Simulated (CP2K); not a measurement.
# Near-edge X-ray absorption of cyanopyrazine by TDDFT, part 2 of 3

Wanted: line positions and strengths at the C K edge of cyanopyrazine.

CP2K 2026.2; core excitations of cyanopyrazine by linear-response TDDFT with core-valence separation.

So far. Step 2 (Relaxing the start structure): The optimisation converged. Bond lengths (Å): N1–C2 1.166, C2–C3 1.440, C3–C4 1.408, C3–N8 1.350, C4–N5 1.340, N5–C6 1.343, C6–C7 1.401, C7–N8 1.338, C–H 1.092.

## Step 3: C K edge, PBEh(45%), aug-cc-pVDZ (continued)

Level of this step: core excitations by linear-response TDDFT with core-valence separation, all-electron GAPW, PBEh(45%) (CP2K).

211 basis functions. The leading line of an atom is its first one with 35 % of the strongest within 2.5 eV of its lowest line over the strength cut. The first lines with a strength over 0.0015, states within 0.01 eV together:

```
                     atom  energy (eV)  states  strength, one atom
   C2 (bonded to C and N)       281.77       1              0.0293
                                282.38       1              0.0554
                                283.97       1              0.0039
                                285.29       1              0.0291
                                287.40       1              0.0021
                                288.03       1              0.0026
                                288.23       1              0.0045
 C3 (bonded to 2 C and N)       282.17       1              0.0446
                                284.15       1              0.0018
                                286.32       1              0.0044
                                287.07       1              0.0066
                                287.60       1              0.0115
                                287.85       1              0.0057
                                288.26       1              0.0063
C4 (bonded to C, N and H)       281.59       1              0.0571
                                286.10       1              0.0145
                                287.10       1              0.0054
                                287.59       1              0.0050
                                287.61       1              0.0037
                                288.17       1              0.0026
                                288.74       1              0.0036
C6 (bonded to C, N and H)       281.34       1              0.0524
                                283.43       1              0.0027
                                285.80       1              0.0138
                                286.91       1              0.0033
                                287.19       1              0.0111
                                287.22       1              0.0018
                                287.58       1              0.0018
C7 (bonded to C, N and H)       281.59       1              0.0516
                                283.00       1              0.0038
                                285.75       1              0.0138
                                286.79       1              0.0033
                                287.16       1              0.0105
                                287.18       1              0.0028
                                287.45       1              0.0028
```

On this uncorrected scale the thresholds (GW2X ionisation energy less its shift, from the run below) lie at C2 287.7, C3 289.0, C4 288.4, C6 288.2 and C7 288.2 eV; lines above them are discretised continuum.

Broadened with Gaussians of full width 0.5 eV, alike atoms added (oscillator strength per eV; rows of zeros left out):

```
E (eV)    sum     C2     C3     C4
280.75  0.002  0.000  0.000  0.000
281.00  0.033  0.000  0.000  0.002
281.25  0.149  0.003  0.000  0.030
281.50  0.284  0.024  0.001  0.097
281.75  0.237  0.056  0.012  0.081
282.00  0.145  0.052  0.060  0.017
282.25  0.170  0.090  0.078  0.001
282.50  0.115  0.089  0.026  0.000
282.75  0.029  0.024  0.002  0.000
283.00  0.010  0.002  0.000  0.000
283.25  0.008  0.000  0.000  0.001
283.50  0.006  0.001  0.000  0.000
283.75  0.007  0.004  0.001  0.000
284.00  0.010  0.007  0.003  0.000
284.25  0.006  0.003  0.003  0.000
284.50  0.001  0.000  0.001  0.000
284.75  0.002  0.002  0.000  0.000
285.00  0.022  0.022  0.000  0.000
285.25  0.056  0.054  0.000  0.000
285.50  0.057  0.034  0.000  0.001
285.75  0.065  0.007  0.000  0.007
286.00  0.057  0.001  0.003  0.024
286.25  0.034  0.000  0.008  0.021
286.50  0.015  0.000  0.006  0.005
286.75  0.027  0.001  0.005  0.004
287.00  0.070  0.003  0.012  0.010
287.25  0.087  0.006  0.015  0.012
287.50  0.074  0.006  0.024  0.017
287.75  0.060  0.004  0.027  0.015
288.00  0.047  0.010  0.019  0.008
288.25  0.053  0.014  0.020  0.006
288.50  0.056  0.007  0.014  0.008
288.75  0.054  0.002  0.006  0.017
289.00  0.038  0.002  0.011  0.014
289.25  0.041  0.005  0.025  0.008
289.50  0.067  0.010  0.031  0.019
289.75  0.082  0.008  0.029  0.026
290.00  0.086  0.004  0.018  0.024
290.25  0.079  0.003  0.011  0.019
290.50  0.064  0.002  0.010  0.017
290.75  0.053  0.004  0.011  0.021
291.00  0.054  0.012  0.011  0.015
291.25  0.075  0.016  0.018  0.010
```

## Step 4: GW2X correction, C K edge

Changed: GW2X switched on. The orbitals of the earlier run with this functional and basis are copied in, so most of the SCF is skipped.

Contents of run.inp:

```
&GLOBAL
  PROJECT mol
  RUN_TYPE ENERGY
  PRINT_LEVEL LOW
  PREFERRED_DIAG_LIBRARY SCALAPACK
&END GLOBAL
&FORCE_EVAL
  &DFT
    BASIS_SET_FILE_NAME EMSL_BASIS_SETS
    POTENTIAL_FILE_NAME POTENTIAL
    AUTO_BASIS RI_XAS MEDIUM
    CHARGE 0
    &MGRID
      CUTOFF 300
      REL_CUTOFF 50
      NGRIDS 5
    &END MGRID
    &QS
      METHOD GAPW
    &END QS
    &POISSON
      PERIODIC NONE
      PSOLVER WAVELET
    &END POISSON
    &SCF
      SCF_GUESS RESTART
      EPS_SCF 1.0E-07
      MAX_SCF 60
    &END SCF
    &XC
      &XC_FUNCTIONAL
        &HYB_GGA_XC_PBEH
          _BETA 0.45
        &END HYB_GGA_XC_PBEH
      &END XC_FUNCTIONAL
      &HF
        FRACTION 0.45
        &MEMORY
          MAX_MEMORY 4800
        &END MEMORY
      &END HF
    &END XC
    &XAS_TDP
      &DONOR_STATES
        DEFINE_EXCITED BY_INDEX
        ATOM_LIST 2 3 4 6 7
        STATE_TYPES 1s 1s 1s 1s 1s
        N_SEARCH 8
        LOCALIZE
      &END DONOR_STATES
      TAMM_DANCOFF T
      N_EXCITED 30
      GRID C 150 200
      &KERNEL
        RI_REGION 3
        &XC_FUNCTIONAL
          &HYB_GGA_XC_PBEH
            _BETA 0.45
          &END HYB_GGA_XC_PBEH
        &END XC_FUNCTIONAL
        &EXACT_EXCHANGE
          FRACTION 0.45
        &END EXACT_EXCHANGE
      &END KERNEL
      &GW2X
      &END GW2X
    &END XAS_TDP
    &LOCALIZE
    &END LOCALIZE
  &END DFT
  &SUBSYS
    &CELL
      ABC 15 15 15
      PERIODIC NONE
    &END CELL
    &TOPOLOGY
      &CENTER_COORDINATES
      &END CENTER_COORDINATES
    &END TOPOLOGY
    &COORD
      N     3.512104   -0.517033   -0.070904
      C     2.353771   -0.383720   -0.043623
      C     0.929570   -0.172251   -0.015526
      C     0.409762    1.133071    0.071512
      N    -0.909991    1.365786    0.094555
      C    -1.701423    0.282920    0.031734
      C    -1.181663   -1.015389   -0.054649
      N     0.133143   -1.260411   -0.078668
      H     1.074336    1.997964    0.120526
      H    -2.779592    0.454267    0.049829
      H    -1.840018   -1.885202   -0.104786
    &END COORD
    &KIND N
      BASIS_SET aug-cc-pVDZ
      POTENTIAL ALL
    &END KIND
    &KIND C
      BASIS_SET aug-cc-pVDZ
      POTENTIAL ALL
    &END KIND
    &KIND H
      BASIS_SET aug-cc-pVDZ
      POTENTIAL ALL
    &END KIND
  &END SUBSYS
&END FORCE_EVAL
```

Launch:

```bash
$ OMP_NUM_THREADS=2 cp2k.psmp -i run.inp -o run.out
```

Numbers of over 12 decimals in the logs are rounded to 6 here.

The log of the run:

```text
 [... SCF ...]
 Total energy:                                              -356.196810
 [...]
  # Start of calculations for donor state of type 1s for atom   4 of kind C
    The following localized MO(s) have been associated with the donor state(s)
    based on the overlap with the components of a minimal STO basis:
                                             Spin   MO index     overlap(sum)
                                                1          5          0.98899
    The next best overlap for spin 1 is 0.00000 for MO with index    1
    Mulliken population analysis retricted to the associated MO(s) yields:
                                                  Spin  MO index     charge
                                                     1         5      0.989
    - GW2X correction for donor MO with spin  1 and MO index    5:
                             iteration                convergence (eV)
                                     1                       11.202945
                                     2                        2.238017
                                     3                        0.033583
                                     4                        0.000007
      Final GW2X shift for this donor MO (eV):   5.627540
    Calculations done:
    First singlet XAS excitation energy (eV):                287.219710
    Ionization potentials for XPS (GW2X):                    293.985596
  # Start of calculations for donor state of type 1s for atom   6 of kind C
    The following localized MO(s) have been associated with the donor state(s)
    based on the overlap with the components of a minimal STO basis:
                                             Spin   MO index     overlap(sum)
                                                1          6          0.99134
    The next best overlap for spin 1 is 0.00000 for MO with index    1
    Mulliken population analysis retricted to the associated MO(s) yields:
                                                  Spin  MO index     charge
                                                     1         6      0.991
    - GW2X correction for donor MO with spin  1 and MO index    6:
                             iteration                convergence (eV)
[...]
Final GW2X shift for this donor MO (eV):   5.663532
    Calculations done:
    First singlet XAS excitation energy (eV):                287.000136
    Ionization potentials for XPS (GW2X):                    293.893749
  # Computing the RI 3-center Exchange integrals for batch    2(/   3) of 1 atoms of kind: C
  # Start of calculations for donor state of type 1s for atom   7 of kind C
    The following localized MO(s) have been associated with the donor state(s)
    based on the overlap with the components of a minimal STO basis:
                                             Spin   MO index     overlap(sum)
[...]
The next best overlap for spin 1 is 0.00000 for MO with index    1
    Mulliken population analysis retricted to the associated MO(s) yields:
                                                  Spin  MO index     charge
[...]
- GW2X correction for donor MO with spin  1 and MO index    7:
                             iteration                convergence (eV)
[...]
Final GW2X shift for this donor MO (eV):   5.716204
    Calculations done:
    First singlet XAS excitation energy (eV):                287.305988
    Ionization potentials for XPS (GW2X):                    293.884260
  # Computing the RI 3-center Exchange integrals for batch    3(/   3) of 2 atoms of kind: C
  # Start of calculations for donor state of type 1s for atom   2 of kind C
    The following localized MO(s) have been associated with the donor state(s)
    based on the overlap with the components of a minimal STO basis:
                                             Spin   MO index     overlap(sum)
[...]
The next best overlap for spin 1 is 0.00000 for MO with index    1
    Mulliken population analysis retricted to the associated MO(s) yields:
                                                  Spin  MO index     charge
[...]
- GW2X correction for donor MO with spin  1 and MO index    8:
                             iteration                convergence (eV)
[...]
Final GW2X shift for this donor MO (eV):   6.464818
    Calculations done:
    First singlet XAS excitation energy (eV):                288.237386
    Ionization potentials for XPS (GW2X):                    294.139209
  # Start of calculations for donor state of type 1s for atom   3 of kind C
    The following localized MO(s) have been associated with the donor state(s)
    based on the overlap with the components of a minimal STO basis:
                                             Spin   MO index     overlap(sum)
                                                1          4          0.98915
    The next best overlap for spin 1 is 0.00000 for MO with index    1
    Mulliken population analysis retricted to the associated MO(s) yields:
                                                  Spin  MO index     charge
                                                     1         4      0.989
    - GW2X correction for donor MO with spin  1 and MO index    4:
                             iteration                convergence (eV)
[...]
3                        0.032452
                                     4                        0.000006
      Final GW2X shift for this donor MO (eV):   5.378157
    Calculations done:
    First singlet XAS excitation energy (eV):                287.550356
    Ionization potentials for XPS (GW2X):                    294.330380
  !===========================================================================!
  !     End of TDDFPT driven X-rays absorption spectroscopy calculations      !
  !===========================================================================!
 ENERGY| Total FORCE_EVAL ( QS ) energy [hartree]           -354.430610
```

It took 58 s on 2 threads of Arm Neoverse V1, shared host; peak memory 3 GiB; 1.7 min of CPU time.

The closing ENERGY line (-354.431 Ha) differs from the SCF total energy (-356.197 Ha); it is printed after the GW2X step and isn't used here.

Against PBEh(45%) in aug-cc-pVDZ, the leading lines move by +6.47 eV (C2, to 288.24), +5.38 eV (C3, to 287.55), +5.63 eV (C4, to 287.22), +5.66 eV (C6, to 287.00) and +5.72 eV (C7, to 287.31).

```
atom  GW2X shift (eV)  core ionisation energy (eV)  leading line (eV)  term value (eV)
  C2             6.46                       294.14             288.24             5.90
  C3             5.38                       294.33             287.55             6.78
  C4             5.63                       293.99             287.22             6.77
  C6             5.66                       293.89             287.00             6.89
  C7             5.72                       293.88             287.31             6.57
```

## Step 5: Another functional, C K edge

Changed: functional from PBEh(45%) to PBE.

Contents of run.inp:

```
&GLOBAL
  PROJECT mol
  RUN_TYPE ENERGY
  PRINT_LEVEL LOW
  PREFERRED_DIAG_LIBRARY SCALAPACK
&END GLOBAL
&FORCE_EVAL
  &DFT
    BASIS_SET_FILE_NAME EMSL_BASIS_SETS
    POTENTIAL_FILE_NAME POTENTIAL
    AUTO_BASIS RI_XAS MEDIUM
    CHARGE 0
    &MGRID
      CUTOFF 300
      REL_CUTOFF 50
      NGRIDS 5
    &END MGRID
    &QS
      METHOD GAPW
    &END QS
    &POISSON
      PERIODIC NONE
      PSOLVER WAVELET
    &END POISSON
    &SCF
      SCF_GUESS ATOMIC
      EPS_SCF 1.0E-07
      MAX_SCF 60
    &END SCF
    &XC
      &XC_FUNCTIONAL
        &PBE
        &END PBE
      &END XC_FUNCTIONAL
    &END XC
    &XAS_TDP
      &DONOR_STATES
        DEFINE_EXCITED BY_INDEX
        ATOM_LIST 2 3 4 6 7
        STATE_TYPES 1s 1s 1s 1s 1s
        N_SEARCH 8
        LOCALIZE
      &END DONOR_STATES
      TAMM_DANCOFF T
      N_EXCITED 30
      GRID C 150 200
      &KERNEL
        RI_REGION 3
        &XC_FUNCTIONAL
          &PBE
          &END PBE
        &END XC_FUNCTIONAL
      &END KERNEL
    &END XAS_TDP
    &LOCALIZE
    &END LOCALIZE
  &END DFT
  &SUBSYS
    &CELL
      ABC 15 15 15
      PERIODIC NONE
    &END CELL
    &TOPOLOGY
      &CENTER_COORDINATES
      &END CENTER_COORDINATES
    &END TOPOLOGY
    &COORD
      N     3.512104   -0.517033   -0.070904
      C     2.353771   -0.383720   -0.043623
      C     0.929570   -0.172251   -0.015526
      C     0.409762    1.133071    0.071512
      N    -0.909991    1.365786    0.094555
      C    -1.701423    0.282920    0.031734
      C    -1.181663   -1.015389   -0.054649
      N     0.133143   -1.260411   -0.078668
      H     1.074336    1.997964    0.120526
      H    -2.779592    0.454267    0.049829
      H    -1.840018   -1.885202   -0.104786
    &END COORD
    &KIND N
      BASIS_SET aug-cc-pVDZ
      POTENTIAL ALL
    &END KIND
    &KIND C
      BASIS_SET aug-cc-pVDZ
      POTENTIAL ALL
    &END KIND
    &KIND H
      BASIS_SET aug-cc-pVDZ
      POTENTIAL ALL
    &END KIND
  &END SUBSYS
&END FORCE_EVAL
```

The log of the run:

```text
 [... SCF ...]
 Total energy:                                              -356.181823
 [...]
  # Start of calculations for donor state of type 1s for atom   4 of kind C
    The following localized MO(s) have been associated with the donor state(s)
    based on the overlap with the components of a minimal STO basis:
                                             Spin   MO index     overlap(sum)
                                                1          5          0.98408
[...]
Mulliken population analysis retricted to the associated MO(s) yields:
                                                  Spin  MO index     charge
                                                     1         4      0.983
    Calculations done:
    First singlet XAS excitation energy (eV):                257.942100
  !===========================================================================!
  !     End of TDDFPT driven X-rays absorption spectroscopy calculations      !
  !===========================================================================!
 ENERGY| Total FORCE_EVAL ( QS ) energy [hartree]           -356.181823
```

Elapsed: 2.1 min, on 2 threads; peak memory 1.7 GiB; 3.5 min of CPU time.

Against PBEh(45%) in aug-cc-pVDZ, the leading lines move by -13.47 eV (C3, to 268.70), -12.77 eV (C4, to 268.82), -13.35 eV (C6, to 267.99) and -12.97 eV (C7, to 268.62); the strength of C3's goes from 0.0446 to 0.0106, so the two may not be the same state. For C2 the rule picks another line of the list in the two runs, so no shift is given. The next line of C3 over the strength cut lies 0.59 eV higher, against 1.98.

[end of part 2 of 3]

[Banner, clock and machine lines of the logs are left out without a mark of their own.]

[Logs are printed without paths, hosts, clocks, repeated set-up lines and the standing remarks that a program may print on its own settings, such as how far it seeks lower states.]

[Hosts, paths, dates, database ids (printed as entryN), source tags and the programs' standing remarks are cut or masked in the printed files.]
